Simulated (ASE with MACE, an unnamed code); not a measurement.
**Site preference of a vacancy of W in Σ13 (510)[001] symmetric tilt boundary in W with 12 % Re, 6 of 8 solute atoms at the boundaries (64 atoms)**

Aim: make a vacancy of W at several sites of Σ13 (510)[001] symmetric tilt boundary in W with 12 % Re, 6 of 8 solute atoms at the boundaries (64 atoms), relax each, and compare their energies.

Program: the unnamed code. Level of theory: Kohn-Sham DFT, PBE, PAW (set soft_2), plane waves. Results are calculated unless marked as measured.

## (1) The starting structure

The cell holds 64 atoms: 56 W and 8 Re. Its edges and angles: a = 6.346 Å, b = 8.244 Å, c = 20.843 Å, α = 90.0°, β = 90.0°, γ = 101.1°. It derives from W and Re. Two grains of W, mirror images, two boundaries a cell, the joint chosen and relaxed with the MACE-MP-0b2 potential; the cell scaled by Vegard's rule for 8 Re among 64 atoms, 6 of them put at random on the 21 sites nearest the other grain and the rest on the 21 sites farthest from it; atoms relaxed with that potential at fixed cell. Lattice constants are starting values near those of PBE. Regions: lower grain, 36 atoms (30 W and 6 Re); upper grain, 28 atoms (2 Re and 26 W).

Limits known from the start: No spin–orbit coupling is included, so levels derived from the heavy atoms are approximate.

## (2) Single point at the start

The forces at the start show how far the geometry lies from a minimum of this functional.

Input file input.yaml:

```yaml
crystal:
  lattice:
    - [6.34611, 0.0, 0.0]
    - [-1.58653, 8.08974, 0.0]
    - [0.0, 0.0, 20.84326]
  atoms:
    - { symbol: W, position: [0.09785, 0.38936, 7.0e-05] }
    - { symbol: Re, position: [0.20107, 0.79915, 0.00319] }
    - { symbol: W, position: [0.28697, 0.14382, 0.05751] }
    - { symbol: W, position: [0.39159, 0.56418, 0.07652] }
    - { symbol: W, position: [0.47963, 0.91105, 0.1093] }
    - { symbol: W, position: [0.08852, 0.32133, 0.14137] }
    - { symbol: W, position: [0.17573, 0.69481, 0.1732] }
    - { symbol: W, position: [0.2673, 0.07387, 0.20312] }
    - { symbol: Re, position: [0.36527, 0.45655, 0.2352] }
    - { symbol: W, position: [0.46188, 0.845, 0.26422] }
    - { symbol: Re, position: [0.05914, 0.24067, 0.29377] }
    - { symbol: W, position: [0.15445, 0.61252, 0.32328] }
    - { symbol: W, position: [0.25161, 0.99926, 0.35268] }
    - { symbol: W, position: [0.34142, 0.40031, 0.39511] }
    - { symbol: W, position: [0.43924, 0.75298, 0.41539] }
    - { symbol: Re, position: [0.03842, 0.15297, 0.43922] }
    - { symbol: W, position: [0.13408, 0.50573, 0.50571] }
    - { symbol: W, position: [0.22329, 0.90672, 0.49783] }
    - { symbol: Re, position: [0.28734, 0.15293, 0.93434] }
    - { symbol: W, position: [0.39223, 0.57882, 0.92422] }
    - { symbol: W, position: [0.47724, 0.91186, 0.89223] }
    - { symbol: W, position: [0.07293, 0.32168, 0.85761] }
    - { symbol: W, position: [0.17269, 0.69467, 0.82318] }
    - { symbol: W, position: [0.26902, 0.07587, 0.79562] }
    - { symbol: W, position: [0.36749, 0.4665, 0.77213] }
    - { symbol: W, position: [0.45911, 0.84575, 0.73181] }
    - { symbol: W, position: [0.05727, 0.23149, 0.70628] }
    - { symbol: W, position: [0.1545, 0.60952, 0.67237] }
    - { symbol: W, position: [0.24267, 0.98707, 0.64507] }
    - { symbol: Re, position: [0.35318, 0.38535, 0.61647] }
    - { symbol: W, position: [0.43511, 0.73206, 0.57273] }
    - { symbol: W, position: [0.03892, 0.16126, 0.56093] }
    - { symbol: W, position: [0.59679, 0.38951, 0.99921] }
    - { symbol: Re, position: [0.69876, 0.79977, 0.00175] }
    - { symbol: Re, position: [0.78895, 0.15593, 0.06521] }
    - { symbol: W, position: [0.89192, 0.57264, 0.07714] }
    - { symbol: W, position: [0.97701, 0.91332, 0.10971] }
    - { symbol: W, position: [0.57419, 0.32199, 0.1416] }
    - { symbol: W, position: [0.67211, 0.69504, 0.17354] }
    - { symbol: W, position: [0.77004, 0.07844, 0.20428] }
    - { symbol: W, position: [0.86629, 0.46493, 0.22877] }
    - { symbol: W, position: [0.96224, 0.8442, 0.26685] }
    - { symbol: W, position: [0.56158, 0.23237, 0.29422] }
    - { symbol: W, position: [0.65396, 0.61182, 0.32337] }
    - { symbol: W, position: [0.75238, 0.99452, 0.35341] }
    - { symbol: W, position: [0.85016, 0.3948, 0.3896] }
    - { symbol: W, position: [0.9327, 0.72217, 0.42112] }
    - { symbol: W, position: [0.54114, 0.15535, 0.43841] }
    - { symbol: W, position: [0.6211, 0.50338, 0.49914] }
    - { symbol: W, position: [0.73122, 0.90438, 0.4978] }
    - { symbol: W, position: [0.78745, 0.14086, 0.94299] }
    - { symbol: W, position: [0.89248, 0.56745, 0.92453] }
    - { symbol: W, position: [0.98037, 0.90386, 0.89557] }
    - { symbol: W, position: [0.58868, 0.32631, 0.85909] }
    - { symbol: W, position: [0.67503, 0.69467, 0.82528] }
    - { symbol: W, position: [0.76633, 0.07191, 0.79904] }
    - { symbol: W, position: [0.86785, 0.46112, 0.76207] }
    - { symbol: W, position: [0.95891, 0.84801, 0.73692] }
    - { symbol: W, position: [0.55663, 0.23249, 0.7091] }
    - { symbol: W, position: [0.64868, 0.61683, 0.67537] }
    - { symbol: W, position: [0.75216, 0.00256, 0.64547] }
    - { symbol: W, position: [0.83736, 0.40031, 0.60404] }
    - { symbol: W, position: [0.93854, 0.75261, 0.5827] }
    - { symbol: W, position: [0.53134, 0.14751, 0.56252] }
kpoints:
  mp_grid: { grid: [3, 2, 1] }
hamiltonian:
  xc: pbe
scf:
  occupations: { method: fermi_dirac, width: 0.1 }
output:
  forces: true
```

The run is started by

```sh
dft run input.yaml --threads 6 --pin off --max-ram 102400MiB --backend cuda --events-out ev --progress --plain --runs-dir out
```

Numbers of over 12 decimals in the logs are rounded to 6 here.

Log:

```text
Engine: dft, x86_64-unknown-linux-gnu
Pseudopotentials: kind: paw
Pseudopotential: W, paw, valence charge 14, recommended cutoff 420 eV (normal), W.paw
Pseudopotential: Re, paw, valence charge 15, recommended cutoff 420 eV (normal), Re.paw
[... 5 lines on functional and potentials left out ...]
device memory: the entry about to start is reckoned to put 18.2 GiB on a device that reports 78.6 GiB free
GPU FFT provider: cuFFT
GPU libraries: cuBLAS 13.8.2, cuFFT 12.4.0, cuSOLVER 12.3.4
Crystal: 64 atoms, lattice volume = 1070.059 Å³
Basis set: ecut = 420 eV, 20913 PW (Γ), exchange–correlation on 90×120×288 points (8 copies of the dense FFT grid, shifted against one another)
Bands: 543, of which v1, the nominal top of the filled ones, is band 452 counted from 1 (451 counted from 0)
Symmetry: 1 space group operations
Space group: P1 (ITA 1), of the structure as read, at distance tolerance 1.0e-4 Å
k-points: 4 of 6 (time reversal used)
[... 5 lines on functional and potentials left out ...]
Initial density: superposition of atomic densities (neutral atoms: chi_scale 0, normalization atom), corrected by the library's trained network
Initial wavefunctions: pseudopotential atomic-orbital guess
GPU buffer pool allocated for 388800 grid points (all kernels)
GPU transforms: local potential and band sums: pruned to the plane-wave sphere, on 45×60×144
Functional: x = pbe(κ = 0.804, μ = 0.219515), c = pbe(β = 0.066725)
SCF iter   1: F=—  HF=-668478.587135 eV  |F-HF|=—  |Δ(HF+E_count)|=         —  Δρ=7.94e-3  dr2=3.13e0  ethr=1.77e-3  ⟨swp⟩=4.0  Hψ=7055  notcnv=0
preconditioner: auto → Kerker (q_TF=auto, 2.653 Å⁻¹)  [metal: Δε(μ)=0.040 eV  Ē_g=4.762 eV  σ=0.100 eV  W_gap=0.10  n_scr=338 (ndim 8)  ℏωp=22.5 eV  f_vac=0.000  D(μ)=44.02/eV (n_scr^D=366)]
SCF iter   2: F=—  HF=-668478.463228 eV  |F-HF|=—  |Δ(HF+E_count)|=   1.24e-1  Δρ=4.35e-3  dr2=1.03e0  ethr=3.46e-4  ⟨swp⟩=1.0  Hψ=2500  notcnv=0
SCF iter   3: F=—  HF=-668478.405959 eV  |F-HF|=—  |Δ(HF+E_count)|=   5.73e-2  Δρ=5.42e-4  dr2=1.55e-2  ethr=1.14e-4  ⟨swp⟩=1.2  Hψ=2173  notcnv=0
SCF iter   4: F=—  HF=-668478.408028 eV  |F-HF|=—  |Δ(HF+E_count)|=   2.07e-3  Δρ=1.24e-4  dr2=4.62e-4  ethr=1.72e-6  ⟨swp⟩=2.0  Hψ=3731  notcnv=0
SCF iter   5: F=—  HF=-668478.400268 eV  |F-HF|=—  |Δ(HF+E_count)|=   7.76e-3  Δρ=2.70e-5  dr2=4.56e-5  ethr=5.11e-8  ⟨swp⟩=2.0  Hψ=2518  notcnv=0
SCF iter   6: F=—  HF=-668478.406202 eV  |F-HF|=—  |Δ(HF+E_count)|=   5.93e-3  Δρ=8.13e-6  dr2=2.01e-6  ethr=5.05e-9  ⟨swp⟩=2.0  Hψ=2219  notcnv=0
SCF iter   7: F=—  HF=-668478.406202 eV  |F-HF|=—  |Δ(HF+E_count)|=   6.36e-8  Δρ=1.90e-6  dr2=1.57e-7  ethr=2.22e-10  ⟨swp⟩=2.0  Hψ=3016  notcnv=0
SCF iter   8: F=-668478.406202 eV  HF=-668478.406202 eV  |F-HF|=8.61e-9  |Δ(HF+E_count)|=   8.15e-9  Δρ=5.39e-7  dr2=1.16e-8  ethr=1.11e-11  ⟨swp⟩=3.2  Hψ=4959  notcnv=0
SCF 1 converged in 8 iterations: F = -668478.406202 eV  dr2 = 1.16e-8
  greatest PAW one-centre occupation: 1.000 electrons in one spin orbital (limit 2), on the Re atom at site 8 (counted from 0), in its partial waves of l = 0
SCF converged after 8 iterations
Free energy (F): -668478.406202 eV
Harris-Foulkes:  -668478.406202 eV  (|F-HF|=8.61e-9)
Internal energy: -668476.923080 eV  (E = F + TS)
E sigma→0 (E₀):  -668477.664641 eV
Entropy (-TS):   -1.483121 eV (-23.174 meV/atom)
Fermi energy:    21.129468 eV
--- Per-component energies (eV) ---
  E_band       = -6512.623729
  E_kinetic    = 29408.814399
  E_local      = -43783.920307  (includes V_loc(G=0)·N_el)
  E_nonlocal   = 427.033207
  E_hartree    = 15657.369067
  E_xc         = -18131.885071
  E_vxc        = -15741.307585  (∫ρ·V_xc dr)
  E_paw        = -548765.238462  (= ΣΔE_a)
  E_vpaw       = -8137.980305  (= ΣTr[D̂ρ^β])
  E_aug_tail   = -0.003872  (compensation charges beyond the density's cutoff)
  E_ewald      = -103289.092041
  E_smearing   = -1.483121  (= −TS)
  E_closure    = -0.000000  (closes the sum)
  Σ components = -668478.406202   (vs F -668478.406202, Δ=0.00e0)
--- Forces (eV/Å), atoms counted from 1 ---
  atom   1  W      0.00297701    -0.36876970    -0.05376530
  atom   2  Re    -0.06484383    -0.00617137     0.07231425
  atom   3  W      0.09790444     0.54594268     0.05217453
  atom   4  W     -0.09458730    -0.87229835     0.51292132
  atom   5  W      0.00580070     1.29991750     0.22912407
  atom   6  W     -0.47122395    -0.83094271     0.83222179
  atom   7  W     -0.11257896    -0.11327596     0.31493059
  atom   8  W      0.02741962     0.47051808     0.39245863
  atom   9  Re     0.06967643     0.83933475    -0.26512614
  atom  10  W      0.03152273     0.06439274    -0.25298910
  atom  11  Re     0.13568089    -0.66680779    -0.38265227
  atom  12  W      0.12677848     0.12306572    -0.37652320
  atom  13  W     -0.37056141     0.12932922     0.35295628
  atom  14  W      0.58995610    -1.48342205    -0.55572212
[...]
atom  63  W     -0.07634464     0.71796801     0.09219345
  atom  64  W      0.09762755    -0.06132913     0.02559807
  max |Σ_I F_I| component: 1.13e-5 eV/Å
```

The job ended after 3.5 s (1 × NVIDIA H100 80GB HBM3 with 6 threads of AMD EPYC 7R13 (Zen 3), shared host; peak memory 1.3 GiB).

That memory is the host's; the program planned 18.2 GiB on the GPU.

The r.m.s. force at the start is 0.55 eV/Å.

## (3) Relaxation

The atoms are relaxed in the fixed cell, aiming at the force tolerance of the input.

Input file input.yaml:

```yaml
crystal:
  lattice:
    - [6.34611, 0.0, 0.0]
    - [-1.58653, 8.08974, 0.0]
    - [0.0, 0.0, 20.84326]
  atoms:
    [... the 64 atom lines of step 2 ...]
kpoints:
  mp_grid: { grid: [3, 2, 1] }
hamiltonian:
  xc: pbe
scf:
  occupations: { method: fermi_dirac, width: 0.1 }
output:
  forces: true
relax:
  f_tol: 0.05
  max_steps: 150
```

Log:

```text
[...]
GPU FFT provider: cuFFT
GPU libraries: cuBLAS 13.8.2, cuFFT 12.4.0, cuSOLVER 12.3.4
Crystal: 64 atoms, lattice volume = 1070.059 Å³
Basis set: ecut = 420 eV, 20913 PW (Γ), exchange–correlation on 90×120×288 points (8 copies of the dense FFT grid, shifted against one another)
Bands: 543, of which v1, the nominal top of the filled ones, is band 452 counted from 1 (451 counted from 0)
Symmetry: 1 space group operations
[...]
k-points: 4 of 6 (time reversal used)
[...]
GPU buffer pool allocated for 388800 grid points (all kernels)
[...]
SCF iter   1: F=—  HF=-668478.587134 eV  |F-HF|=—  |Δ(HF+E_count)|=         —  Δρ=7.94e-3  dr2=3.13e0  ethr=1.77e-3  ⟨swp⟩=4.0  Hψ=7055  notcnv=0
[...]
SCF iter   6: F=-668478.406200 eV  HF=-668478.406202 eV  |F-HF|=1.42e-6  |Δ(HF+E_count)|=   2.96e-6  Δρ=7.90e-6  dr2=1.87e-6  ethr=4.98e-9  ⟨swp⟩=2.0  Hψ=6211  notcnv=0
SCF 1 converged in 6 iterations: F = -668478.406200 eV  dr2 = 1.87e-6
[...]
relax step   1: F+E_penalty+E_count = -668478.40620035 eV  Δ(F+E_penalty+E_count) = +0.000e0 eV  max|allowed force component| = 1.967e0 eV/Å  Δτ_max = 0.0000 Å  (6 SCF iters, dr2 threshold 6.25e-5 eV, accepted)
[... from here on, the SCF cycles and remarks between the steps are left out ...]
relax step   2: F+E_penalty+E_count = -668480.81086963 eV  Δ(F+E_penalty+E_count) = -2.405e0 eV  max|allowed force component| = 7.448e-1 eV/Å  Δτ_max = 0.1986 Å  (6 SCF iters, dr2 threshold 1.00e-4 eV, accepted)
relax step   3: F+E_penalty+E_count = -668481.30855395 eV  Δ(F+E_penalty+E_count) = -4.977e-1 eV  max|allowed force component| = 4.509e-1 eV/Å  Δτ_max = 0.2000 Å  (6 SCF iters, dr2 threshold 3.47e-5 eV, accepted)
relax step   4: F+E_penalty+E_count = -668481.39707121 eV  Δ(F+E_penalty+E_count) = -8.852e-2 eV  max|allowed force component| = 2.691e-1 eV/Å  Δτ_max = 0.2000 Å  (6 SCF iters, dr2 threshold 2.91e-5 eV, accepted)
relax step   5: F+E_penalty+E_count = -668481.44756447 eV  Δ(F+E_penalty+E_count) = -5.049e-2 eV  max|allowed force component| = 2.787e-1 eV/Å  Δτ_max = 0.2000 Å  (6 SCF iters, dr2 threshold 2.58e-5 eV, accepted)
relax step   6: F+E_penalty+E_count = -668481.46590298 eV  Δ(F+E_penalty+E_count) = -1.834e-2 eV  max|allowed force component| = 1.490e-1 eV/Å  Δτ_max = 0.0394 Å  (6 SCF iters, dr2 threshold 2.77e-5 eV, accepted)
relax step   7: F+E_penalty+E_count = -668481.47592025 eV  Δ(F+E_penalty+E_count) = -1.002e-2 eV  max|allowed force component| = 4.619e-2 eV/Å  Δτ_max = 0.0329 Å  (6 SCF iters, dr2 threshold 6.35e-6 eV, accepted)
relax step   8: F+E_penalty+E_count = -668481.47592035 eV  Δ(F+E_penalty+E_count) = -9.162e-8 eV  max|allowed force component| = 4.617e-2 eV/Å  Δτ_max = 0.0000 Å  (7 SCF iters, accepted)
SCF converged after 7 iterations
Free energy (F): -668481.475920 eV
[...]
Internal energy: -668480.296329 eV  (E = F + TS)
E sigma→0 (E₀):  -668480.886125 eV
Entropy (-TS):   -1.179591 eV (-18.431 meV/atom)
Fermi energy:    21.183744 eV
[...]
--- Forces (eV/Å), atoms counted from 1 ---
  atom   1  W      0.00671536    -0.01658675    -0.00361882
  atom   2  Re    -0.01015684    -0.03901821     0.00726589
  atom   3  W      0.01057564     0.03472234     0.02128436
  atom   4  W     -0.01201268    -0.00008036    -0.01069062
  atom   5  W     -0.00356372    -0.00240230     0.01202436
  atom   6  W      0.00621449    -0.00825463    -0.00418776
  atom   7  W     -0.00628995    -0.00257727     0.00462864
  atom   8  W     -0.00207620    -0.00263141    -0.01129082
  atom   9  Re     0.00131660    -0.00894534    -0.00001849
  atom  10  W      0.00350412     0.00489800     0.00179053
  atom  11  Re     0.00318963     0.00564825     0.00553903
  atom  12  W     -0.00444018    -0.00184654     0.00113333
  atom  13  W      0.00571791    -0.00213566    -0.00770775
  atom  14  W      0.00163847    -0.00617568     0.00430981
[...]
atom  63  W     -0.00436321    -0.00050164    -0.00188846
  atom  64  W      0.00436261     0.02724558    -0.04311371
  max |Σ_I F_I| component: 6.54e-7 eV/Å
--- Relaxed structure (8 steps of the walk, 8 accepted, 0 SCFs on fresh bases) ---
  F+E_penalty+E_count = -668481.47592035 eV   max|allowed force component| = 4.617e-2 eV/Å
  atoms:
    - { symbol: W, position: [0.095094, 0.379683, 0.000757396] }
    - { symbol: Re, position: [0.200312, 0.791529, -0.014245] }
    - { symbol: W, position: [0.286599, 0.146042, 0.061089] }
    - { symbol: W, position: [0.386978, 0.548827, 0.080728] }
[...]
- { symbol: W, position: [0.538732, 0.162941, 0.563118] }
```

The job ended after 14 s (1 × NVIDIA H100 80GB HBM3 with 6 threads; peak memory 1.4 GiB; 31 s of CPU time).

That memory is the host's; the program planned 18.2 GiB on the GPU.

The relaxation converged after 8 steps, 3.07 eV below its start, with a largest force component of 0.046 eV/Å.

## (4) Single point at the relaxed geometry

One more single point at the end of the walk gives the fuller output and checks the residual forces.

Input file input.yaml:

```yaml
crystal:
  lattice:
    - [6.34611, 0.0, 0.0]
    - [-1.58653, 8.08974, 0.0]
    - [0.0, 0.0, 20.84326]
  atoms:
    - { symbol: W, position: [0.09509, 0.37968, 0.00076] }
    - { symbol: Re, position: [0.20031, 0.79153, 0.98576] }
    - { symbol: W, position: [0.2866, 0.14604, 0.06109] }
    - { symbol: W, position: [0.38698, 0.54883, 0.08073] }
    - { symbol: W, position: [0.47945, 0.91448, 0.10998] }
    - { symbol: W, position: [0.07882, 0.30839, 0.14699] }
    [... 52 atom lines left out ...]
    - { symbol: W, position: [0.55886, 0.23376, 0.70637] }
    - { symbol: W, position: [0.65417, 0.61584, 0.67331] }
    - { symbol: W, position: [0.75057, 0.99829, 0.64566] }
    - { symbol: W, position: [0.84867, 0.39222, 0.61174] }
    - { symbol: W, position: [0.9396, 0.75963, 0.58033] }
    - { symbol: W, position: [0.53873, 0.16294, 0.56312] }
kpoints:
  mp_grid: { grid: [3, 2, 1] }
hamiltonian:
  xc: pbe
scf:
  occupations: { method: fermi_dirac, width: 0.1 }
output:
  forces: true
  stress: true
  populations: true
  dos:
    method: { smearing: { sigma: 0.08 } }
    de: 0.1
    projected:
      site_lists:
        Re: [Re]
        W: [W]
        lower_grain: [0, 1, 2, 3, 4, 5, 6, 7, 8, 9, 10, 11, 12, 13, 14, 15, 16, 17, 32, 33, 34, 35, 36, 37, 38, 39, 40, 41, 42, 43, 44, 45, 46, 47, 48, 49]
        upper_grain: [18, 19, 20, 21, 22, 23, 24, 25, 26, 27, 28, 29, 30, 31, 50, 51, 52, 53, 54, 55, 56, 57, 58, 59, 60, 61, 62, 63]
  eigenvalues: true
  write_density: true
  write_potential: true
  volumetric_format: npy
```

Log:

```text
[...]
GPU FFT provider: cuFFT
GPU libraries: cuBLAS 13.8.2, cuFFT 12.4.0, cuSOLVER 12.3.4
Crystal: 64 atoms, lattice volume = 1070.059 Å³
Basis set: ecut = 420 eV, 20913 PW (Γ), exchange–correlation on 90×120×288 points (8 copies of the dense FFT grid, shifted against one another)
Bands: 543, of which v1, the nominal top of the filled ones, is band 452 counted from 1 (451 counted from 0)
Symmetry: 1 space group operations
[...]
k-points: 4 of 6 (time reversal used)
[...]
GPU buffer pool allocated for 388800 grid points (all kernels)
[...]
SCF iter   1: F=—  HF=-668481.618898 eV  |F-HF|=—  |Δ(HF+E_count)|=         —  Δρ=6.92e-3  dr2=2.79e0  ethr=1.77e-3  ⟨swp⟩=4.2  Hψ=7070  notcnv=0
[...]
SCF iter   8: F=-668481.475909 eV  HF=-668481.475909 eV  |F-HF|=8.15e-9  |Δ(HF+E_count)|=   1.02e-8  Δρ=5.95e-7  dr2=1.21e-8  ethr=1.11e-11  ⟨swp⟩=15.0  Hψ=15332  notcnv=0
SCF 1 converged in 8 iterations: F = -668481.475909 eV  dr2 = 1.21e-8
[...]
SCF converged after 8 iterations
Free energy (F): -668481.475909 eV
[...]
Internal energy: -668480.296334 eV  (E = F + TS)
E sigma→0 (E₀):  -668480.886122 eV
Entropy (-TS):   -1.179575 eV (-18.431 meV/atom)
Fermi energy:    21.183747 eV
[...]
--- Forces (eV/Å), atoms counted from 1 ---
  atom   1  W      0.00711327    -0.01624906    -0.00396524
  atom   2  Re    -0.00996449    -0.03892461     0.00686274
  atom   3  W      0.01027551     0.03512778     0.02016140
  atom   4  W     -0.01237818    -0.00061077    -0.01122388
  atom   5  W     -0.00345790    -0.00233264     0.01257865
  atom   6  W      0.00526997    -0.00797000    -0.00520113
  atom   7  W     -0.00665060    -0.00292611     0.00462785
  atom   8  W     -0.00195881    -0.00351992    -0.00978841
  atom   9  Re     0.00091593    -0.00869653     0.00023293
  atom  10  W      0.00270119     0.00572870     0.00362814
  atom  11  Re     0.00329791     0.00609203     0.00620173
  atom  12  W     -0.00395165    -0.00254858     0.00056042
  atom  13  W      0.00586540    -0.00225942    -0.01003734
  atom  14  W      0.00154318    -0.00585465     0.00351167
[...]
atom  63  W     -0.00440867    -0.00058536    -0.00253680
  atom  64  W      0.00444256     0.02732227    -0.04475647
  max |Σ_I F_I| component: 3.19e-5 eV/Å
--- Stress (GPa, compression-positive) ---
       -5.993973      -0.228518      -0.012850
       -0.228518      -6.410063       0.230458
       -0.012850       0.230458      -6.417828
  P = ⅓ Tr σ = -6.2740 GPa (-62.740 kbar)
--- Band table (eV) ---
[...]
--- Löwdin populations: 64 sites ---
  site symbol       q [e]
     0      W     13.8703
     1     Re     14.8457
     2      W     13.8769
[...]
63      W     13.8817
  spilling = 0.010087 (of n_electrons = 904.000000)
```

Wall time 5.6 s (1 × NVIDIA H100 80GB HBM3 with 6 threads); peak memory 2.1 GiB; 10 s of CPU time.

That memory is the host's; the program planned 20.5 GiB on the GPU.

Numbers from this run:

- free energy: -668481.4759 eV
- free energy per atom: -10445.0231 eV/atom
- SCF cycles: 8
- pressure: -6.274 GPa
- r.m.s. force component: 0.01141 eV/Å
- longest force: 0.05272 eV/Å
- Fermi energy: 21.18 eV
- levels partly filled by over 2 per cent: 65
- spilling of the projection: 0.01009

[end of part 1 of 2]

[Logs are printed without paths, hosts, clocks, repeated set-up lines and the standing remarks that a program may print on its own settings, such as how far it seeks lower states.]

[Hosts, paths, dates, database ids (printed as entryN), source tags and the programs' standing remarks are cut or masked in the printed files.]
